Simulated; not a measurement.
# 2H-VSeTe bilayer (AA) in a perpendicular field, part 2 of 3

What dipole does a perpendicular field induce in the 2H-VSeTe bilayer (AA)? A positive field points along +c.

Plane-wave DFT, PBE-D4, built-in PAW.

So far. Step 2 (Relaxing the slab): The lattice constant a goes from 3.465 to 3.428 Å.

## Step 3: Single point, field 0

A sawtooth potential applies the field, turning back in the middle of the vacuum. With the dipole correction the typed value is the field outside the slab. The induced dipole is small, so the SCF threshold is tight.

The cell differs from the one that the last finished run ended in (c 51.764 → 28.379 Å).

The input, input.yaml:

```yaml
crystal:
  lattice:
    - [3.428316631, 0.0, 0.0]
    - [-1.7141583155, 2.9690092946, 0.0]
    - [0.0, 0.0, 28.3789776237]
  atoms:
    - { symbol: Te, position: [0.3333333333, 0.6666666667, 0.3171361604], spin: -0.05 }
    - { symbol: V, position: [0.0, 0.0, 0.3820588834], spin: 0.76 }
    - { symbol: Se, position: [0.3333333333, 0.6666666667, 0.4344092951], spin: -0.02 }
    - { symbol: Te, position: [0.3333333333, 0.6666666667, 0.5651117244], spin: 0.06 }
    - { symbol: V, position: [0.0, 0.0, 0.6299861945], spin: -0.86 }
    - { symbol: Se, position: [0.3333333333, 0.6666666667, 0.6828638396], spin: 0.02 }
magnetization:
  spin_polarized: true
kpoints:
  mp_grid: { grid: [18, 18, 1] }
  band_path:
    path: [[0, 0, 0], [0.5, 0, 0], [0.33333333, 0.33333333, 0], [0, 0, 0]]
    npoints: 16
hamiltonian:
  xc: pbe
  dispersion: d4
scf:
  occupations: { method: fermi_dirac, width: 0.02585 }
  convergence: { dr2_threshold: 1.0e-10 }
efield:
  axis: 3
  dipole_correction: true
  ramp_position: 0.97
  ramp_width: 0.06
  amplitude: 0
output:
  dos: { projected: true, e_range: [-6, 5] }
  bader: true
  write_potential: true
  write_density: true
  volumetric_format: npy
  elf: true
```

On the command line:

```bash
$ dft run input.yaml --threads 4 --pin off --max-ram 12288MiB --backend cpu --events-out ev --progress --plain --runs-dir out
```

Numbers of over 12 decimals in the logs are rounded to 6 here.

The program printed:

```text
[...]
Crystal: 6 atoms, lattice volume = 288.861 Å³
Basis set: ecut = 420 eV, 5639 PW (Γ)
Bands: 56, of which v1, the nominal top of the filled ones, is band 45 counted from 1 (44 counted from 0)
Symmetry: 6 space group operations
k-points: 37 of 324 (time reversal used)
[...]
Starting moments: Σ|m| = 1.77 μB on 6 of 6 sites
[...]
SCF iter   1: F=—  HF=-30726.778021 eV  |F-HF|=—  |Δ(HF+E_count)|=         —  Δρ=1.27e-2 (↑1.23e-2 ↓1.27e-2)  dr2=3.18e0  dr2_m=9.19e-2  M=-0.042 μB ∫|m|=1.309 μB  β_m=0.54  ethr=3.10e-3  p=-0.000 e·Å  D=-2.32e-8 V/Å  ΔV_dip=0.00 eV  dr2_dipole=1.51e-2  V_vac-E_F(+/−)=5.86/5.86 eV  ⟨swp⟩=10.8  Hψ=17984  notcnv=0
[...]
efield: sawtooth ramp at fractional position 0.9700 (set: `efield.ramp_position`, or a place that a band, a saddle search or an elastic batch's reference lends), width 0.0600; the density the first Hamiltonian is built on has a dipole p = -0.000 e·Å; the dipole correction subtracts the counter field D = -2.32e-8 V/Å, which shifts the + side's vacuum level by +0.00 eV against the − side's; the planar-averaged density in the ramp window peaks in size at 2.4e-6 e/Å³
[...]
SCF iter   2: F=—  HF=-30727.008926 eV  |F-HF|=—  |Δ(HF+E_count)|=   2.31e-1  Δρ=6.62e-3 (↑6.62e-3 ↓6.57e-3)  dr2=6.11e-1  dr2_m=7.00e-3  M=-0.070 μB ∫|m|=1.533 μB  β_m=0.40  ethr=3.10e-3  p=-0.027 e·Å  D=-1.72e-2 V/Å  ΔV_dip=0.49 eV  dr2_dipole=7.59e-3  V_vac-E_F(+/−)=5.43/4.94 eV  ⟨swp⟩=2.5  Hψ=6237  notcnv=0  defer=168
density mixer auto → msr1: a metal under ldos (density of states about μ 1.13 of a free-electron gas's, 62 screened modes)
SCF iter   3: F=—  HF=-30727.751115 eV  |F-HF|=—  |Δ(HF+E_count)|=   7.42e-1  Δρ=4.82e-3 (↑4.82e-3 ↓4.77e-3)  dr2=6.04e-2  dr2_m=3.98e-2  M=-0.092 μB ∫|m|=1.905 μB  β_m=0.63  ethr=6.79e-4  p=-0.018 e·Å  D=-1.10e-2 V/Å  ΔV_dip=0.31 eV  dr2_dipole=3.84e-4  V_vac-E_F(+/−)=5.10/4.79 eV  ⟨swp⟩=2.9  Hψ=5923  notcnv=0  defer=168
[...]
SCF iter  18: F=-30728.001174 eV  HF=-30728.001174 eV  |F-HF|=6.18e-11  |Δ(HF+E_count)|=  4.73e-11  Δρ=1.38e-8 (↑9.22e-9 ↓1.38e-8)  dr2=2.56e-12  dr2_m=1.70e-13  M=-0.112 μB ∫|m|=2.403 μB  ethr=1.00e-12  p=-0.031 e·Å  D=-1.97e-2 V/Å  ΔV_dip=0.56 eV  dr2_dipole=4.83e-13  V_vac-E_F(+/−)=5.29/4.73 eV  ⟨swp⟩=11.9  Hψ=13176  notcnv=0
SCF 1 converged in 18 iterations: F = -30728.001174 eV  dr2 = 2.56e-12
[...]
NSCF: frozen V_eff on 49 k-points
efield: sawtooth ramp at fractional position 0.9700 (kept from the solve that this one continues, or follows in the run), width 0.0600; the density the first Hamiltonian is built on has a dipole p = -0.031 e·Å; the dipole correction subtracts the counter field D = -1.97e-2 V/Å, which shifts the + side's vacuum level by +0.56 eV against the − side's; the planar-averaged density in the ramp window peaks in size at 2.6e-6 e/Å³
SCF converged after 18 iterations
Magnetization: -0.1118 μB (44.9441 up, 45.0559 down)
Absolute magnetization: 2.4034 μB (∫|ρ↑−ρ↓|, with the PAW one-centre terms)
[...]
Per-site moments (μB) at R_I (Å): [(-0.048441, 1.115458), (0.781360, 1.020881), (-0.014520, 1.020881), (0.057975, 1.115073), (-0.879939, 1.024598), (0.018825, 1.024598)]
Free energy (F): -30728.001174 eV
[...]
Internal energy: -30727.998051 eV  (E = F + TS)
E sigma→0 (E₀):  -30727.999613 eV
Entropy (-TS):   -0.003122 eV (-0.520 meV/atom)
Fermi energy:    2.423618 eV
Dipole field:    D = -0.019696 V/Å  (p = -0.031441 e·Å, saw-weighted, corrected)
Work function:   Φ+ = 5.2920 eV   Φ− = 4.7330 eV
Levels:          The Fermi level and band energies are counted from a zero that moves with the ramp; work functions are not
[...]
--- Band table (eV; the first three rows and the last of 74) ---
  k-point 0 ↑: bands = [... 41 lower, 1.7526, 2.3015, 2.3015, 2.4877, 3.3289, 4.8071, 4.8071, 5.1741, ... 7 higher]
  k-point 1 ↑: bands = [... 41 lower, 1.7165, 2.2022, 2.2616, 2.4961, 3.3129, 4.6631, 4.7930, 5.0462, ... 7 higher]
  k-point 2 ↑: bands = [... 41 lower, 1.6249, 1.9298, 2.1616, 2.4555, 3.2491, 4.3603, 4.6457, 4.7119, ... 7 higher]
  k-point 36 ↓: bands = [... 41 lower, -0.5336, 0.8478, 1.3131, 2.2201, 2.8911, 2.9670, 3.8593, 3.9832, ... 7 higher]
--- Bader charges: 6 sites ---
  site symbol  charge [e]  shift [e]    m [muB]
     0     Te     -0.4545     0.0013    -0.0506
     1      V      1.1363     0.0005     0.8888
     2     Se     -0.7023     0.0008     0.0435
     3     Te     -0.4380     0.0013     0.0580
     4      V      1.1407     0.0006    -1.0011
     5     Se     -0.6821     0.0007    -0.0504
  estimated error of the sums over rays = 7.9e-4 e
```

The job ended after 96 s (4 threads of Arm Neoverse V1, shared host; peak memory 1.6 GiB).

In the SCF lines HF is the Harris–Foulkes energy and dr2 the Hartree energy of the density residual, in eV; the loop may stop once dr2 is under the threshold and the program's other checks hold. Hψ counts applications of the Hamiltonian.

This step gave:

```
energy at zero smearing        : -30727.9996 eV
total moment                   : -0.1118 μB
site moments                   : -0.04844, 0.7814, -0.01452, 0.05797, -0.8799, 0.01883 μB
work function, upper face      : 5.292 eV
work function, lower face      : 4.733 eV
dipole along the normal        : -0.03144 e·Å
step between the vacuum levels : 0.5589 eV
```

Running mean over a fixed 2.5 Å (it still follows the layers) of the planar mean; the ramp of the sawtooth is left out. Table of electron's electrostatic potential energy less the Fermi level by z:

| z (Å) | electron's electrostatic potential energy less the Fermi level (eV) |
| --- | --- |
| 3.5 | 4.73 |
| 4.0 | 4.73 |
| 4.5 | 4.73 |
| 5.0 | 4.73 |
| 5.5 | 4.71 |
| 6.0 | 4.65 |
| 6.5 | 4.42 |
| 7.0 | 3.47 |
| 7.5 | 1.91 |
| 8.0 | 0.856 |
| 8.5 | -0.803 |
| 9.0 | -2.37 |
| 9.5 | -3.79 |
| 10.0 | -4.70 |
| 10.5 | -5.85 |
| 11.0 | -6.04 |
| 11.5 | -5.95 |
| 12.0 | -4.78 |
| 12.5 | -2.58 |
| 13.0 | -0.448 |
| 13.5 | 1.25 |
| 14.0 | 2.09 |
| 14.5 | 1.69 |
| 15.0 | 0.931 |
| 15.5 | -0.641 |
| 16.0 | -2.22 |
| 16.5 | -3.67 |
| 17.0 | -4.58 |
| 17.5 | -5.70 |
| 18.0 | -5.94 |
| 18.5 | -5.86 |
| 19.0 | -4.78 |
| 19.5 | -2.57 |
| 20.0 | -0.358 |
| 20.5 | 1.63 |
| 21.0 | 3.44 |
| 21.5 | 4.77 |
| 22.0 | 5.18 |
| 22.5 | 5.27 |
| 23.0 | 5.29 |
| 23.5 | 5.29 |
| 24.0 | 5.29 |
| 24.5 | 5.29 |
| 25.0 | 5.29 |

The density of states has structure finer than the step of the table below, so its rows give means over 0.2 eV, whole bins alone (the curve runs from -6 to 1.99 eV). Peaks (eV: height): total -1.56: 11.3, -1.09: 12.5, 0.92: 11.8, 1.64: 14.4, 1.77: 17.2, 1.88: 13.8, 1.97: 10.9; up -1.64: 5.74, -1.59: 8.00, -1.04: 6.92, -0.49: 6.58, 0.92: 6.30, 1.75: 6.87, 1.88: 9.72; down -1.56: 6.99, -1.15: 7.76, -1.09: 9.94, -0.57: 5.92, 1.64: 9.56, 1.77: 10.6, 1.83: 8.32.

Density of states against energy, zero at the Fermi level; means over each step; values in states/eV a cell:

| energy (eV) | total | up | down |
| --- | --- | --- | --- |
| -5.8 | 0.0139 | 0.0139 | 0 |
| -5.6 | 0.830 | 0.402 | 0.428 |
| -5.4 | 1.75 | 0.904 | 0.842 |
| -5.2 | 2.29 | 1.16 | 1.13 |
| -5.0 | 2.70 | 1.37 | 1.33 |
| -4.8 | 3.76 | 1.80 | 1.96 |
| -4.6 | 4.68 | 2.45 | 2.23 |
| -4.4 | 5.81 | 2.81 | 2.99 |
| -4.2 | 5.21 | 2.43 | 2.77 |
| -4.0 | 4.63 | 2.73 | 1.91 |
| -3.8 | 3.60 | 1.75 | 1.85 |
| -3.6 | 6.25 | 2.88 | 3.38 |
| -3.4 | 3.74 | 1.52 | 2.22 |
| -3.2 | 6.21 | 3.37 | 2.84 |
| -3.0 | 3.43 | 1.75 | 1.68 |
| -2.8 | 3.92 | 2.03 | 1.89 |
| -2.6 | 4.11 | 2.05 | 2.06 |
| -2.4 | 5.12 | 2.63 | 2.49 |
| -2.2 | 5.86 | 2.74 | 3.12 |
| -2.0 | 5.64 | 2.97 | 2.67 |
| -1.8 | 4.59 | 2.08 | 2.51 |
| -1.6 | 8.56 | 4.50 | 4.06 |
| -1.4 | 5.11 | 2.94 | 2.17 |
| -1.2 | 5.21 | 2.23 | 2.98 |
| -1.0 | 8.36 | 4.14 | 4.22 |
| -0.8 | 5.12 | 2.42 | 2.70 |
| -0.6 | 4.29 | 1.73 | 2.56 |
| -0.4 | 7.16 | 3.80 | 3.37 |
| -0.2 | 2.06 | 1.00 | 1.05 |
| 0.0 | 1.62 | 0.739 | 0.883 |
| 0.2 | 3.12 | 1.05 | 2.07 |
| 0.4 | 3.85 | 2.29 | 1.56 |
| 0.6 | 3.22 | 2.01 | 1.21 |
| 0.8 | 5.71 | 3.20 | 2.51 |
| 1.0 | 6.45 | 3.08 | 3.37 |
| 1.2 | 2.53 | 1.22 | 1.31 |
| 1.4 | 2.19 | 0.927 | 1.26 |
| 1.6 | 7.76 | 3.14 | 4.62 |
| 1.8 | 10.6 | 4.95 | 5.64 |

Projected DOS per atom over height of the atomic layer and energy from the Fermi level. Layers: Te V Se Te V Se from below.

Ten even steps from '_' (0.00 states/eV) to '@' (3.63 states/eV), each cell a mean:
```
..##....@@..
..**____::__
__==__..==__
__++____++__
__==____==__
__::____..__
..==__..++..
..--__::--__
----..----::
--::::::::--
::::::..--::
..::--..::--
....::....::
....::....::
::..::::..--
::..--::..::
....::::..::
::..--::..--
::..::::__..
..__....____
..____..____
____________
```
Columns: height of the atomic layer (Å) from 9 to 19.4 (not evenly spaced); rows upwards: energy from the Fermi level (eV) from -5.96 to 1.96.

Projected DOS per atom, spin up over height of the atomic layer and energy from the Fermi level. Layers: Te V Se Te V Se from below.

Ten even steps from '0' (0.00 states/eV) to '9' (2.57 states/eV), each cell a mean:
```
031190
020010
150000
060020
000050
000010
051110
020110
230211
221122
121112
122112
111101
101101
101212
112101
101102
112102
101101
101100
000000
000000
```
Columns: height of the atomic layer (Å) from 9 to 19.4 (not evenly spaced); rows upwards: energy from the Fermi level (eV) from -5.96 to 1.96.

Projected DOS per atom, spin down over height of the atomic layer and energy from the Fermi level. Layers: Te V Se Te V Se from below.

Ten even steps from '0' (0.00 states/eV) to '9' (2.08 states/eV), each cell a mean:
```
190152
170020
000170
010060
060000
020000
010171
210130
222331
322222
112132
122132
112112
101111
212112
112212
102112
213213
202101
100100
000100
000000
```
Columns: height of the atomic layer (Å) from 9 to 19.4 (not evenly spaced); rows upwards: energy from the Fermi level (eV) from -5.96 to 1.96.

Deep bands are left out, so band numbers here count from the lowest band kept and differ from the log's. Electronic bands along the path, in eV, zero at the Fermi level; # counts the bands kept:

| point | up #11 | up #12 | up #13 | up #14 | down #11 | down #12 | down #13 | down #14 |
| --- | --- | --- | --- | --- | --- | --- | --- | --- |
| Γ | -0.12 | -0.12 | 0.06 | 0.91 | -0.22 | -0.22 | -0.06 | 0.82 |
| halfway | -0.96 | -0.48 | -0.45 | 0.37 | -0.92 | -0.55 | -0.51 | 0.25 |
| M | -0.68 | -0.67 | -0.49 | 0.06 | -0.74 | -0.60 | -0.55 | -0.06 |
| halfway | -1.59 | -1.06 | -0.35 | 0.49 | -1.58 | -1.09 | -0.32 | 0.37 |
| K | -1.60 | -1.06 | -0.24 | 0.45 | -1.58 | -1.11 | -0.20 | 0.47 |
| halfway | -1.19 | -0.87 | -0.39 | 0.42 | -1.14 | -0.85 | -0.41 | 0.30 |
| Γ | -0.12 | -0.12 | 0.06 | 0.91 | -0.22 | -0.22 | -0.06 | 0.82 |

Spin density in the ca plane at fractional y = 0.667, with atoms of Te and Se within 0.2 Å of it.

Ten even steps from '0' (-0.068 e/Å³) to '9' (0.063 e/Å³), each cell a mean:
```
55555555555555444557986555555555555554310244
55555555555555545557996555555555555554300244
55555555555555444557876555555555555555311345
55555555555544444456665444555555555655433455
55555555555544444445554445555555555555545566
55555555555544555444544456665555555556555565
55555555555544554445544455665555555556555565
55555555555544444455655444555555555565444556
55555555555554444456775544555555555555422445
```
Columns run along c (16.0 Å, from fractional 0.13 to 0.69 of the cell), rows up along a (3.4 Å). Atoms in or near the plane, at fractional coordinates: Te at (0.32, 0.33), Se at (0.43, 0.33), Te at (0.57, 0.33), Se at (0.68, 0.33).

Valence density in the ca plane at fractional y = 0.667, with atoms of Te and Se within 0.2 Å of it. It is the smooth field of the valence electrons, not physical close to the nuclei.

Ten steps, logarithmic in the rise over the least value, from '0' (0 e/Å³) to '9' (32 e/Å³), each cell a mean:
```
00000000000000000001111111111000000000011111
00000000000000000000000111100000000000000011
00000000000000000011111111111110000000111111
00000000000000000122321111122221000011232211
00000000000000001246642111136642100013565311
00000000000000001258862111249973100124787411
00000000000000001257752111248862100014676311
00000000000000000134432111124431000012443211
00000000000000000011211111111110000001121111
```
Columns run along c (16.0 Å, from fractional 0.07 to 0.63 of the cell), rows up along a (3.4 Å). Atoms in or near the plane, at fractional coordinates: Te at (0.32, 0.33), Se at (0.43, 0.33), Te at (0.57, 0.33).

Electrostatic potential energy in the ca plane at fractional y = 0.667, with atoms of Te and Se within 0.2 Å of it. With pseudopotentials it is smooth inside the atoms' cores, unlike the true potential.

Ten even steps from '0' (-17 eV) to '9' (17 eV), each cell a mean:
```
77777777776666555554334566666666655555433455
77777777776666666554334566666666666555433456
77777777776665444554445555666666654455544455
77777777776653000245554201356666410013555531
77777777766640486025552011046665227721455301
77777777766631899315550133026665069970455203
77777777766631799225551032036665149950455302
77777777776651132035553000156665302302555410
77777777776665312455445433566666532134544543
```
Columns run along c (16.0 Å, from fractional 0.13 to 0.69 of the cell; values clipped at the 3rd and 97th percentile), rows up along a (3.4 Å). Atoms in or near the plane, at fractional coordinates: Te at (0.32, 0.33), Se at (0.43, 0.33), Te at (0.57, 0.33), Se at (0.68, 0.33).

The work function of the upper face is 5.29 eV.

## Step 4: Single point, field 0.1 V/Å

input.yaml, as its differences from that of step 3:

```diff
@@ -28,8 +28,6 @@
   dipole_correction: true
-  ramp_position: 0.97
-  ramp_width: 0.06
-  amplitude: 0
+  ramp_position: 0.9612
+  ramp_width: 0.0712
+  amplitude: 0.1
 output:
-  dos: { projected: true, e_range: [-6, 5] }
-  bader: true
   write_potential: true
@@ -37,2 +35 @@
   volumetric_format: npy
-  elf: true
```

The program printed:

```text
[...]
Crystal: 6 atoms, lattice volume = 288.861 Å³
Basis set: ecut = 420 eV, 5639 PW (Γ)
Bands: 56, of which v1, the nominal top of the filled ones, is band 45 counted from 1 (44 counted from 0)
Symmetry: 6 space group operations
k-points: 37 of 324 (time reversal used)
[...]
Starting moments: Σ|m| = 1.77 μB on 6 of 6 sites
[...]
k-point 0 ↑: bands = [... 41 lower, 1.7465, 2.3099, 2.3099, 2.4855, 3.3424, 4.8019, 4.8019, 5.1857, ... 7 higher]
  k-point 1 ↑: bands = [... 41 lower, 1.7103, 2.2096, 2.2699, 2.4947, 3.3261, 4.6580, 4.7878, 5.0586, ... 7 higher]
  k-point 2 ↑: bands = [... 41 lower, 1.6184, 1.9368, 2.1699, 2.4538, 3.2614, 4.3554, 4.6332, 4.7063, ... 7 higher]
  k-point 36 ↓: bands = [... 41 lower, -0.5316, 0.8483, 1.3117, 2.2290, 2.9003, 2.9572, 3.8500, 3.9927, ... 7 higher]
[key lines of the parts left out:]
SCF converged after 17 iterations
Magnetization: -0.1144 μB (44.9428 up, 45.0572 down)
Free energy (F): -30728.001621 eV
Fermi energy:    2.422784 eV
Dipole field:    D = 0.025322 V/Å  (p = 0.040423 e·Å, saw-weighted, corrected)
```

The job ended after 78 s (4 threads; peak memory 1.6 GiB; 5.1 min of CPU time).

The dipole is 0.0404 e·Å, 0.0719 e·Å from its value without field.

## Step 5: Atoms held, field -0.1 V/Å

input.yaml, as its differences from that of step 4:

```diff
@@ -30,3 +30,3 @@
   ramp_width: 0.0712
-  amplitude: 0.1
+  amplitude: -0.1
 output:
```

The program printed:

```text
[...]
Crystal: 6 atoms, lattice volume = 288.861 Å³
Basis set: ecut = 420 eV, 5639 PW (Γ)
Bands: 56, of which v1, the nominal top of the filled ones, is band 45 counted from 1 (44 counted from 0)
Symmetry: 6 space group operations
k-points: 37 of 324 (time reversal used)
[...]
Starting moments: Σ|m| = 1.77 μB on 6 of 6 sites
[...]
k-point 0 ↑: bands = [... 41 lower, 1.7621, 2.2953, 2.2953, 2.4932, 3.3164, 4.8157, 4.8157, 5.1648, ... 7 higher]
  k-point 1 ↑: bands = [... 41 lower, 1.7261, 2.1971, 2.2555, 2.5009, 3.3007, 4.6716, 4.8015, 5.0359, ... 7 higher]
  k-point 2 ↑: bands = [... 41 lower, 1.6347, 1.9253, 2.1556, 2.4605, 3.2378, 4.3685, 4.6614, 4.7207, ... 7 higher]
  k-point 36 ↓: bands = [... 41 lower, -0.5320, 0.8498, 1.3183, 2.2149, 2.8857, 2.9800, 3.8718, 3.9772, ... 7 higher]
[key lines of the parts left out:]
SCF converged after 18 iterations
Magnetization: -0.1071 μB (44.9464 up, 45.0536 down)
Free energy (F): -30728.007906 eV
Fermi energy:    2.427586 eV
Dipole field:    D = -0.064641 V/Å  (p = -0.103190 e·Å, saw-weighted, corrected)
```

Wall time 81 s (4 threads); peak memory 1.6 GiB; 5.3 min of CPU time.

The dipole is -0.103 e·Å, -0.0717 e·Å from its value without field.

## Step 6: Atoms held, field 0.2 V/Å

input.yaml, as its differences from that of step 5:

```diff
@@ -30,3 +30,3 @@
   ramp_width: 0.0712
-  amplitude: -0.1
+  amplitude: 0.2
 output:
```

The program printed:

```text
[...]
Crystal: 6 atoms, lattice volume = 288.861 Å³
Basis set: ecut = 420 eV, 5639 PW (Γ)
Bands: 56, of which v1, the nominal top of the filled ones, is band 45 counted from 1 (44 counted from 0)
Symmetry: 6 space group operations
k-points: 37 of 324 (time reversal used)
[...]
Starting moments: Σ|m| = 1.77 μB on 6 of 6 sites
[...]
k-point 0 ↑: bands = [... 41 lower, 1.7395, 2.3141, 2.3141, 2.4819, 3.3505, 4.7958, 4.7958, 5.1932, ... 7 higher]
  k-point 1 ↑: bands = [... 41 lower, 1.7032, 2.2132, 2.2742, 2.4917, 3.3339, 4.6520, 4.7817, 5.0668, ... 7 higher]
  k-point 2 ↑: bands = [... 41 lower, 1.6112, 1.9400, 2.1742, 2.4508, 3.2684, 4.3494, 4.6196, 4.6999, ... 7 higher]
  k-point 36 ↓: bands = [... 41 lower, -0.5315, 0.8461, 1.3087, 2.2348, 2.9067, 2.9466, 3.8398, 3.9992, ... 7 higher]
[key lines of the parts left out:]
SCF converged after 16 iterations
Magnetization: -0.1152 μB (44.9424 up, 45.0576 down)
Free energy (F): -30728.009267 eV
Fermi energy:    2.420736 eV
Dipole field:    D = 0.070504 V/Å  (p = 0.112548 e·Å, saw-weighted, corrected)
```

Wall time 81 s (4 threads); peak memory 1.6 GiB.

The dipole is 0.113 e·Å, 0.144 e·Å from its value without field.

## Step 7: Atoms held, field -0.2 V/Å

input.yaml, as its differences from that of step 6:

```diff
@@ -30,3 +30,3 @@
   ramp_width: 0.0712
-  amplitude: 0.2
+  amplitude: -0.2
 output:
```

The program printed:

```text
[...]
Crystal: 6 atoms, lattice volume = 288.861 Å³
Basis set: ecut = 420 eV, 5639 PW (Γ)
Bands: 56, of which v1, the nominal top of the filled ones, is band 45 counted from 1 (44 counted from 0)
Symmetry: 6 space group operations
k-points: 37 of 324 (time reversal used)
[...]
Starting moments: Σ|m| = 1.77 μB on 6 of 6 sites
[...]
k-point 0 ↑: bands = [... 41 lower, 1.7686, 2.2871, 2.2871, 2.4958, 3.3007, 4.8212, 4.8212, 5.1536, ... 7 higher]
  k-point 1 ↑: bands = [... 41 lower, 1.7327, 2.1897, 2.2473, 2.5029, 3.2853, 4.6769, 4.8070, 5.0235, ... 7 higher]
  k-point 2 ↑: bands = [... 41 lower, 1.6415, 1.9187, 2.1476, 2.4627, 3.2236, 4.3736, 4.6739, 4.7266, ... 7 higher]
  k-point 36 ↓: bands = [... 41 lower, -0.5323, 0.8491, 1.3215, 2.2085, 2.8793, 2.9899, 3.8811, 3.9701, ... 7 higher]
[key lines of the parts left out:]
SCF converged after 18 iterations
Magnetization: -0.1013 μB (44.9494 up, 45.0506 down)
Free energy (F): -30728.021813 eV
Fermi energy:    2.428299 eV
Dipole field:    D = -0.109606 V/Å  (p = -0.174969 e·Å, saw-weighted, corrected)
```

The job ended after 92 s (4 threads; peak memory 1.6 GiB; 5.9 min of CPU time).

The dipole is -0.175 e·Å, -0.144 e·Å from its value without field.

[end of part 2 of 3]

[Logs are printed without paths, hosts, clocks, repeated set-up lines and the standing remarks that a program may print on its own settings, such as how far it seeks lower states.]

[Hosts, paths, dates, database ids (printed as entryN), source tags and the programs' standing remarks are cut or masked in the printed files.]

[Maps of the electrostatic potential energy from the program leave out the sawtooth potential of an applied field or a dipole correction, so their vacuum need not be flat; planar profiles and work functions include it.]
